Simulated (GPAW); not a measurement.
## Collinear magnetic orders of linear Fe chain, spacing 2.458 A with GPAW

Aim: find out whether linear Fe chain, spacing 2.458 A carries moments, and which collinear order costs least.

Calculated with GPAW 26.7.0; LDA; plane waves with GPAW's PAW setups, scalar-relativistic.

### 1. The structure

The cell holds 1 atom: 1 Fe. Its edges and angles: a = 12.000 Å, b = 12.000 Å, c = 2.458 Å, α = 90.0°, β = 90.0°, γ = 90.0°. model lattice. Vacuum lies along a and b. The structure's axis is c.

### 2. Start 1: ferro +

The parallel start comes first: it fits the smallest cell, keeps the most symmetry and shows whether parallel moments form.

File order1.py:

```python
import json
import numpy as np
from ase import Atoms
from ase.parallel import paropen, parprint
from gpaw import GPAW

atoms = Atoms(['Fe'],
    cell=[[12.0, 0.0, 0.0],
         [0.0, 12.0, 0.0],
         [0.0, 0.0, 2.458]],
    scaled_positions=[[0.5, 0.5, 0.0]],
    pbc=True,
    magmoms=[2.8])
atoms.calc = GPAW(mode={'name': 'pw', 'ecut': 550},
    xc='LDA',
    kpts={'size': (1, 1, 12), 'gamma': True},
    occupations={'name': 'fermi-dirac', 'width': 0.1},
    convergence={'density': 1e-05, 'energy': 1e-05},
    maxiter=200,
    txt='order1.txt')
e = atoms.get_potential_energy(force_consistent=True)
res = {'free_energy': e, 'energy_sigma0': atoms.get_potential_energy(), 'fermi_energy': atoms.calc.get_fermi_level()}
res['moments'] = atoms.get_magnetic_moments().tolist()
res['total'] = atoms.get_magnetic_moment()
parprint('site moments (muB):', np.round(res['moments'], 3))
parprint(f"total moment: {res['total']:.3f} muB")
parprint(f'free energy: {e:.6f} eV')
atoms.calc.write('order1.gpw')
with paropen('results.json', 'w') as f:
    json.dump(res, f)
```

Started as:

```bash
$ OMP_NUM_THREADS=1 python3 order1.py > order1.log
```

Numbers of over 12 decimals in the logs are rounded to 6 here.

Output:

```text
site moments (muB): [3.088]
total moment: 3.493 muB
free energy: -5.930992 eV

--- order1.txt ---
Input parameters:
  mode=PW(ecut=550),
  convergence={'density': 1e-05, 'energy': 1e-05},
  kpts=MonkhorstPack(size=(1, 1, 12), gamma=True),
  maxiter=200,
  occupations=Occupations(name='fermi-dirac', width=0.1),
  xc=XC(name='LDA')

Diagonalizing LCAO Hamiltonian
Converting LCAO to pw mode
        .----------------------------.
       /|                            |
      / |                            |
     /  .----------------------------.
    /  /                            /
   /  /                            /
  /  /                            /
 *  /              Fe            /
 | /                            /
 |/                            /
 *----------------------------*

Atoms  # Å, Bohr magnetons
|   | symbol |        x |        y |        z |    initial magnetic moments |
|---|--------|----------|----------|----------|-----------------------------|
| 0 |     Fe | 6.000000 | 6.000000 | 0.000000 | ( 0.0000,  0.0000,  2.8000) |

Unit cell  # Å
| periodic |         x |         y |        z |   lengths |    angles |
|----------|-----------|-----------|----------|-----------|-----------|
|      yes | 12.000000 |  0.000000 | 0.000000 | 12.000000 | 90.000000 |
|      yes |  0.000000 | 12.000000 | 0.000000 | 12.000000 | 90.000000 |
|      yes |  0.000000 |  0.000000 | 2.458000 |  2.458000 | 90.000000 |

Number of symmetries: 16

BZ-sampling:
  Number of BZ points: 12
  Number of IBZ points: 7

  Monkhorst-Pack size: [1, 1, 12]
  Monkhorst-Pack shift: [0.0, 0.0, 0.041667]

K-points  # in reciprocal-cell coordinates
|   |                                coordinates |     weight |
|---|--------------------------------------------|------------|
| 0 | (  0.00000000,   0.00000000,  -0.00000000) | 0.08333333 |
| 1 | (  0.00000000,   0.00000000,   0.08333333) | 0.16666667 |
| 2 | (  0.00000000,   0.00000000,   0.16666667) | 0.16666667 |
| 3 | (  0.00000000,   0.00000000,   0.25000000) | 0.16666667 |
| 4 | (  0.00000000,   0.00000000,   0.33333333) | 0.16666667 |
| 5 | (  0.00000000,   0.00000000,   0.41666667) | 0.16666667 |
| 6 | (  0.00000000,   0.00000000,   0.50000000) | 0.08333333 |

Plane wave coefficients: 10402
Cutoff: 550.0 eV

Spin-components: 2 (collinear spins)
Bands:           9
Projectors:      6
Spin-degeneracy: 1
Datatype:        complex128

Parallelization:
  kpt:    1
  domain: 1
  band:   1

Density:
  Valence electrons: 8.0
  Components: 2
  Grid points: [70 70 14]
  Charge: 0.0  # |e|

Potential:
  Grid points: [70 70 14]

species:
  Fe:
    name:    Iron
    Z:       26.0
    valence: 8
    core:    18
    charge:  0.0  # [|e|]
    compensation charges:
      type: gauss
      rc: 0.33  # [Å]
      lmax: 2
    cutoffs:
      filter: 2.06  # [Å]
      core: 2.67  # [Å]
    projectors
    | kind |    occ | energy [eV] | rcut [Å] |
    |------|--------|-------------|----------|
    |   4s |  2.000 |      -5.481 |    1.164 |
    |   4p |  0.000 |      -1.431 |    1.058 |
    |   3d |  6.000 |      -7.753 |    1.058 |
    |    s |        |      21.730 |    1.164 |
    |    p |        |      25.780 |    1.058 |
    |    d |        |      19.459 |    1.058 |

    Using partial waves for Fe as LCAO basis

Reference energy: -34557.939371  # eV

eigensolver:
  PPCG
  Converge bands: occupied
  niter=2

density mixing:
  MSR1-Mixer
  Pratt-step length: 0.05
  Maximum mixing coefficient: 0.75
  Old densities: 10
  SVD Regularization: 0.005
  Good broyden scale: 1.0
  Trust region scale: 1.0
  Backstep threshold: 4.0
  History deletion threshold: 6.0
  Fourier metric: weight=20.0, sigma=0.015

occupation numbers:
  Fermi-Dirac:
    width: 0.1000  # eV

poisson solver:
  ecut: 4400.0  # eV

xc functional:
  name: None

convergence criteria:
- Maximum integral of absolute [dens]ity change: 1e-05 electrons / valence electron
- Maximum [total energy] change in last 3 cyles: 1e-05 eV / valence electron
- Maximum integral of absolute [eigenst]ate change: 4e-08 eV^2 / valence electron
maximum number of iterations: 200

SCF iterations
|iter     |      energy | eigst |  dens |  magmom |
|---------|-------------|-------|-------|---------|
|iter:   1|       0s |   -6.565402 | +0.21 |       |  +2.8044|
|iter:   2|       0s |   -6.259912 | -0.92 | -0.60 |  +2.8209|
|iter:   3|       1s |   -5.850551 | -0.54 | -0.67 |  +2.9488|
|iter:   4|       1s |   -5.853208 | -1.55 | -0.95 |  +3.1696|
|iter:   5|       2s |   -5.870829 | -1.94 | -1.25 |  +3.3875|
|iter:   6|       3s |   -5.875344 | -2.91 | -1.74 |  +3.4918|
|iter:   7|       3s |   -5.875302 | -3.60 | -2.57 |  +3.4948|
|iter:   8|       4s |   -5.875314c| -3.87 | -3.05 |  +3.4927|
|iter:   9|       5s |   -5.875317c| -4.24 | -3.39 |  +3.4931|
|iter:  10|       5s |   -5.875321c| -4.67 | -3.75 |  +3.4926|
|iter:  11|       6s |   -5.875324c| -4.90 | -4.23 |  +3.4926|
|iter:  12|       7s |   -5.875324c| -5.30 | -4.57 |  +3.4926|
|iter:  13|       7s |   -5.875324c| -5.47 | -4.87 |  +3.4926|
|iter:  14|       8s |   -5.875323c| -5.96 | -4.88 |  +3.4926|
|iter:  15|       8s |   -5.875324c| -6.23 | -5.02c|  +3.4926|
|iter:  16|       9s |   -5.875323c| -6.55 | -5.19c|  +3.4926|
|iter:  17|       9s |   -5.875324c| -6.77 | -5.56c|  +3.4926|
|iter:  18|      10s |   -5.875323c| -7.17 | -5.28c|  +3.4926|
|iter:  19|      10s |   -5.875323c| -7.44c| -5.48c|  +3.4926|

Converged in 19 steps
Energy contributions relative to reference atoms: (reference = -34557.939371)

Energy contributions:
  Kinetic:          13.338233
  Coulomb:         -10.989995
  Zero:             -0.044198
  External:          0.000000
  Xc:               -8.123695
  Entropy:          -0.111337
  Spinorbit:         0.000000
  ----------------------------
  Free energy:      -5.930992
  Extrapolated:     -5.875323

dipole moment: (-0.000060, -0.000060, -5.973154)  # |e|*Ang

Total magnetic moment: (0.000000, 0.000000, 3.492600)

Local magnetic moments
|        x |        y |        z |
|----------|----------|----------|
| 0.000000 | 0.000000 | 3.088448 |  # Fe   0

Fermi level: -3.757
Eigenvalues  # (at kpt = [0.000, 0.000, -0.000])
| band index |      eig [eV] | occ [0-1] |      eig [eV] | occ [0-1] |
|------------|---------------|-----------|---------------|-----------|
|          0 |        -8.100 |     1.000 |        -6.698 |     1.000 |
|          1 |        -6.718 |     1.000 |        -4.183 |     0.986 |
|          2 |        -6.717 |     1.000 |        -3.763 |     0.516 |
|          3 |        -6.142 |     1.000 |        -3.762 |     0.514 |
|          4 |        -5.172 |     1.000 |        -2.322 |     0.000 |
|          5 |        -5.172 |     1.000 |        -2.322 |     0.000 |
|          6 |        -2.368 |     0.000 |        -1.900 |     0.000 |
|          7 |        -2.368 |     0.000 |        -1.900 |     0.000 |
|          8 |         0.142 |     0.000 |         0.213 |     0.000 |

No gap
No difference between direct/indirect transitions
```

It took 13 s on 1 MPI rank of AMD EPYC 9R45, shared host; peak memory 0.32 GiB.

Numbers from this step:

| Property | Result |
| --- | --- |
| magnetization | 3.493 μB |
| final state | ferromagnetic |
| largest moment | 3.088 μB |

After 19 cycles the largest moment stands at 3.09 μB.

### 3. Order 2, typed as antiferro q=(0,0,1/2) +-

Reversing part of the moments tests the sign of the couplings between them.

The cell is doubled to 2 atoms to hold this order. Its mesh is chosen so that both cells sample the same points.

order2.py is the script of step 2 with these lines changed:

```diff
@@ -6,12 +6,13 @@
 
-atoms = Atoms(['Fe'],
+atoms = Atoms(['Fe', 'Fe'],
     cell=[[12.0, 0.0, 0.0],
          [0.0, 12.0, 0.0],
-         [0.0, 0.0, 2.458]],
-    scaled_positions=[[0.5, 0.5, 0.0]],
+         [0.0, 0.0, 4.916]],
+    scaled_positions=[[0.5, 0.5, 0.0],
+         [0.5, 0.5, 0.5]],
     pbc=True,
-    magmoms=[2.8])
+    magmoms=[2.8, -2.8])
 atoms.calc = GPAW(mode={'name': 'pw', 'ecut': 550},
     xc='LDA',
-    kpts={'size': (1, 1, 12), 'gamma': True},
+    kpts={'size': (1, 1, 6), 'gamma': True},
     occupations={'name': 'fermi-dirac', 'width': 0.1},
@@ -19,3 +20,3 @@
     maxiter=200,
-    txt='order1.txt')
+    txt='order2.txt')
 e = atoms.get_potential_energy(force_consistent=True)
@@ -27,3 +28,3 @@
 parprint(f'free energy: {e:.6f} eV')
-atoms.calc.write('order1.gpw')
+atoms.calc.write('order2.gpw')
 with paropen('results.json', 'w') as f:
```

Started as:

```bash
$ OMP_NUM_THREADS=1 python3 order2.py > order2.log
```

Output:

```text
site moments (muB): [ 2.872 -2.871]
total moment: 0.000 muB
free energy: -11.184399 eV

--- order2.txt ---
Input parameters:
  mode=PW(ecut=550),
  convergence={'density': 1e-05, 'energy': 1e-05},
  kpts=MonkhorstPack(size=(1, 1, 6), gamma=True),
  maxiter=200,
  occupations=Occupations(name='fermi-dirac', width=0.1),
  xc=XC(name='LDA')

Diagonalizing LCAO Hamiltonian
Converting LCAO to pw mode
        .----------------------------.
       /|                            |
      / |                            |
     /  |                            |
    /   |                            |
   /    |                            |
  /     .----------------------------.
 *     /           Fe               /
 |    /                            /
 |   /                            /
 |  /              Fe            /
 | /                            /
 |/                            /
 *----------------------------*

Atoms  # Å, Bohr magnetons
|   | symbol |        x |        y |        z |    initial magnetic moments |
|---|--------|----------|----------|----------|-----------------------------|
| 0 |     Fe | 6.000000 | 6.000000 | 0.000000 | ( 0.0000,  0.0000,  2.8000) |
| 1 |     Fe | 6.000000 | 6.000000 | 2.458000 | ( 0.0000,  0.0000, -2.8000) |

Unit cell  # Å
| periodic |         x |         y |        z |   lengths |    angles |
|----------|-----------|-----------|----------|-----------|-----------|
|      yes | 12.000000 |  0.000000 | 0.000000 | 12.000000 | 90.000000 |
|      yes |  0.000000 | 12.000000 | 0.000000 | 12.000000 | 90.000000 |
|      yes |  0.000000 |  0.000000 | 4.916000 |  4.916000 | 90.000000 |

Number of symmetries: 16

BZ-sampling:
  Number of BZ points: 6
  Number of IBZ points: 4

  Monkhorst-Pack size: [1, 1, 6]
  Monkhorst-Pack shift: [0.0, 0.0, 0.083333]

Plane wave coefficients: 20779
Cutoff: 550.0 eV

Spin-components: 2 (collinear spins)
Bands:           14
Projectors:      12
Spin-degeneracy: 1
Datatype:        complex128

Parallelization:
  kpt:    1
  domain: 1
  band:   1

Density:
  Valence electrons: 16.0
  Components: 2
  Grid points: [70 70 27]
  Charge: 0.0  # |e|

Potential:
  Grid points: [70 70 27]

[... setups left out ...]
Reference energy: -69115.878741  # eV

eigensolver:
  PPCG
  Converge bands: occupied
  niter=2

density mixing:
  MSR1-Mixer
  Pratt-step length: 0.05
  Maximum mixing coefficient: 0.75
  Old densities: 10
  SVD Regularization: 0.005
  Good broyden scale: 1.0
  Trust region scale: 1.0
  Backstep threshold: 4.0
  History deletion threshold: 6.0
  Fourier metric: weight=20.0, sigma=0.015

occupation numbers:
  Fermi-Dirac:
    width: 0.1000  # eV

poisson solver:
  ecut: 4400.0  # eV

xc functional:
  name: None

convergence criteria:
- Maximum integral of absolute [dens]ity change: 1e-05 electrons / valence electron
- Maximum [total energy] change in last 3 cyles: 1e-05 eV / valence electron
- Maximum integral of absolute [eigenst]ate change: 4e-08 eV^2 / valence electron
maximum number of iterations: 200

SCF iterations
|iter     |      energy | eigst |  dens |  magmom |
|---------|-------------|-------|-------|---------|
|iter:   1|       0s |  -12.339228 | +0.20 |       |  +0.0000|
|iter:   2|       1s |  -11.711180 | -1.08 | -0.59 |  -0.0000|
|iter:   3|       3s |  -10.927561 | -0.43 | -0.67 |  +0.0006|
|iter:   4|       4s |  -10.954769 | -1.48 | -1.02 |  -0.0125|
|iter:   5|       6s |  -11.253342 | -1.44 | -0.88 |  +0.0368|
|iter:   6|       7s |  -10.929396 | -1.50 | -0.52 |  +0.0017|
|iter:   7|       9s |  -10.937109 | -1.95 | -1.32 |  +0.0003|
|iter:   8|      10s |  -10.956531 | -2.21 | -1.63 |  +0.0001|
|iter:   9|      12s |  -10.958398 | -2.38 | -1.58 |  +0.0012|
|iter:  10|      13s |  -10.962823 | -3.48 | -1.85 |  -0.0008|
|iter:  11|      15s |  -10.963033 | -3.85 | -2.39 |  -0.0008|
|iter:  12|      16s |  -10.963061 | -4.40 | -2.75 |  -0.0004|
|iter:  13|      18s |  -10.963177c| -4.90 | -3.19 |  -0.0002|
|iter:  14|      19s |  -10.963286 | -5.37 | -3.46 |  -0.0001|
|iter:  15|      21s |  -10.963352 | -5.62 | -3.82 |  -0.0000|
|iter:  16|      22s |  -10.963360c| -5.83 | -3.95 |  +0.0000|
|iter:  17|      24s |  -10.963359c| -6.03 | -4.15 |  +0.0001|
|iter:  18|      25s |  -10.963354c| -6.23 | -3.83 |  +0.0001|
|iter:  19|      27s |  -10.963369c| -6.59 | -4.13 |  +0.0000|
|iter:  20|      28s |  -10.963360c| -6.79 | -4.42 |  +0.0000|
|iter:  21|      29s |  -10.963360c| -7.17 | -5.01c|  +0.0000|
|iter:  22|      30s |  -10.963357c| -7.23 | -5.11c|  +0.0000|
|iter:  23|      31s |  -10.963357c| -7.55c| -5.02c|  +0.0000|

Converged in 23 steps
Energy contributions relative to reference atoms: (reference = -69115.878741)

Energy contributions:
  Kinetic:          25.558215
  Coulomb:         -20.788529
  Zero:             -0.086992
  External:          0.000000
  Xc:              -15.425009
  Entropy:          -0.442084
  Spinorbit:         0.000000
  ----------------------------
  Free energy:     -11.184399
  Extrapolated:    -10.963357

dipole moment: (-0.000120, -0.000120, -11.959497)  # |e|*Ang

Total magnetic moment: (0.000000, 0.000000, 0.000006)

Local magnetic moments
|        x |        y |         z |
|----------|----------|-----------|
| 0.000000 | 0.000000 |  2.871507 |  # Fe   0
| 0.000000 | 0.000000 | -2.871498 |  # Fe   1

Fermi level: -3.654
Eigenvalues  # (at kpt = [0.000, 0.000, 0.000])
| band index |      eig [eV] | occ [0-1] |      eig [eV] | occ [0-1] |
|------------|---------------|-----------|---------------|-----------|
|          0 |        -7.532 |     1.000 |        -7.532 |     1.000 |
|          1 |        -6.406 |     1.000 |        -6.406 |     1.000 |
|          2 |        -6.397 |     1.000 |        -6.397 |     1.000 |
|          3 |        -6.317 |     1.000 |        -6.317 |     1.000 |
|          4 |        -6.317 |     1.000 |        -6.317 |     1.000 |
|          5 |        -5.920 |     1.000 |        -5.920 |     1.000 |
|          6 |        -3.516 |     0.201 |        -3.516 |     0.201 |
|          7 |        -3.509 |     0.190 |        -3.509 |     0.190 |
|          8 |        -3.332 |     0.039 |        -3.332 |     0.039 |
|          9 |        -3.332 |     0.039 |        -3.332 |     0.039 |
|         10 |        -3.303 |     0.029 |        -3.303 |     0.029 |
|         11 |        -2.112 |     0.000 |        -2.112 |     0.000 |
|         12 |        -2.112 |     0.000 |        -2.112 |     0.000 |
|         13 |        -0.927 |     0.000 |        -0.927 |     0.000 |

No gap
No difference between direct/indirect transitions
```

Elapsed: 35 s, on 1 MPI rank; peak memory 0.49 GiB.

This step gave:

* magnetization: 0 μB
* final state: antiferromagnetic
* largest moment: 2.872 μB

It lies 339 meV a seeded atom over the first start, and its largest moment is 2.87 μB against 3.09 μB.

### 4. Order 3, typed as no spin polarisation

A run without seeds gives the energy of the state without moments.

File nospin.py:

```python
import json
import numpy as np
from ase import Atoms
from ase.parallel import paropen, parprint
from gpaw import GPAW

atoms = Atoms(['Fe'],
    cell=[[12.0, 0.0, 0.0],
         [0.0, 12.0, 0.0],
         [0.0, 0.0, 2.458]],
    scaled_positions=[[0.5, 0.5, 0.0]],
    pbc=True)
atoms.calc = GPAW(mode={'name': 'pw', 'ecut': 550},
    xc='LDA',
    kpts={'size': (1, 1, 12), 'gamma': True},
    occupations={'name': 'fermi-dirac', 'width': 0.1},
    convergence={'density': 1e-05, 'energy': 1e-05},
    maxiter=200,
    txt='nospin.txt')
e = atoms.get_potential_energy(force_consistent=True)
res = {'free_energy': e, 'energy_sigma0': atoms.get_potential_energy(), 'fermi_energy': atoms.calc.get_fermi_level()}
parprint(f'free energy: {e:.6f} eV')
atoms.calc.write('nospin.gpw')
with paropen('results.json', 'w') as f:
    json.dump(res, f)
```

Started as:

```bash
$ OMP_NUM_THREADS=1 python3 nospin.py > nospin.log
```

Output:

```text
free energy: -4.628269 eV

--- nospin.txt ---
Input parameters:
  mode=PW(ecut=550),
  convergence={'density': 1e-05, 'energy': 1e-05},
  kpts=MonkhorstPack(size=(1, 1, 12), gamma=True),
  maxiter=200,
  occupations=Occupations(name='fermi-dirac', width=0.1),
  xc=XC(name='LDA')

Diagonalizing LCAO Hamiltonian
Converting LCAO to pw mode
        .----------------------------.
       /|                            |
[...]
|------------|---------------|-----------|
|          0 |        -7.493 |     2.000 |
|          1 |        -5.377 |     1.999 |
|          2 |        -4.923 |     1.948 |
|          3 |        -4.923 |     1.948 |
|          4 |        -3.930 |     0.004 |
|          5 |        -3.930 |     0.004 |
|          6 |        -2.104 |     0.000 |
|          7 |        -2.104 |     0.000 |
|          8 |         0.184 |     0.000 |

No gap
No difference between direct/indirect transitions


[key lines of the parts left out:]
Free energy:      -4.628269
Converged in 17 steps
dipole moment: (-0.000060, -0.000060, -5.955476)  # |e|*Ang
Fermi level: -4.561
```

Elapsed: 7.6 s, on 1 MPI rank; peak memory 0.24 GiB.

This step gave:

| Item | Value |
| --- | --- |
| final state | non-magnetic (no spin polarisation) |

It lies 1303 meV a seeded atom over the first start.

### 5. Ranking

These are free energies at a smearing of 0.1 eV, so its entropy term is in the differences. They are divided by the number of seeded atoms, so that cells of unlike size compare. Wavevectors q in the names are fractions of the reciprocal vectors of the first run's cell.

Orders:

| start | final state | typed order kept | energy over the lowest (meV a seeded atom) | largest site moment (μB) | net moment (μB a primitive cell) | mesh matched | CPU time (s) |
| --- | --- | --- | --- | --- | --- | --- | --- |
| ferro + | ferromagnetic | yes | 0 | 3.088 | 3.493 | yes | 13.09 |
| antiferro q=(0,0,1/2) +- | antiferromagnetic | yes | 338.8 | 2.872 | 0 | yes | 35.08 |
| no spin polarisation | non-magnetic | - | 1303 | 0 | 0 | yes | 7.5 |

### 6. What came out

```
lowest state found                 : ferromagnetic (typed ferro +)
largest site moment                : 3.09 μB
next state                         : antiferromagnetic, 339 meV a seeded atom higher
energy gained by spin polarisation : 1303 meV a seeded atom
```

In words: The lowest state found is ferromagnetic, reached from the start ferro +, with moments up to 3.09 μB. The next state costs 339 meV a seeded atom. Only 3 starts are shown; other collinear patterns, canted and longer-period orders are not.

[Logs and program files are shortened in this print: banners, set-up blocks, solver, clock and traceback lines can be left out without a mark of their own.]

[Logs are printed without paths, hosts, clocks, repeated set-up lines and the standing remarks that a program may print on its own settings, such as how far it seeks lower states.]

[Hosts, paths, dates, database ids (printed as entryN), source tags and the programs' standing remarks are cut or masked in the printed files.]

[Where a cell is said to come from a database of computed structures, the database is the Materials Project.]
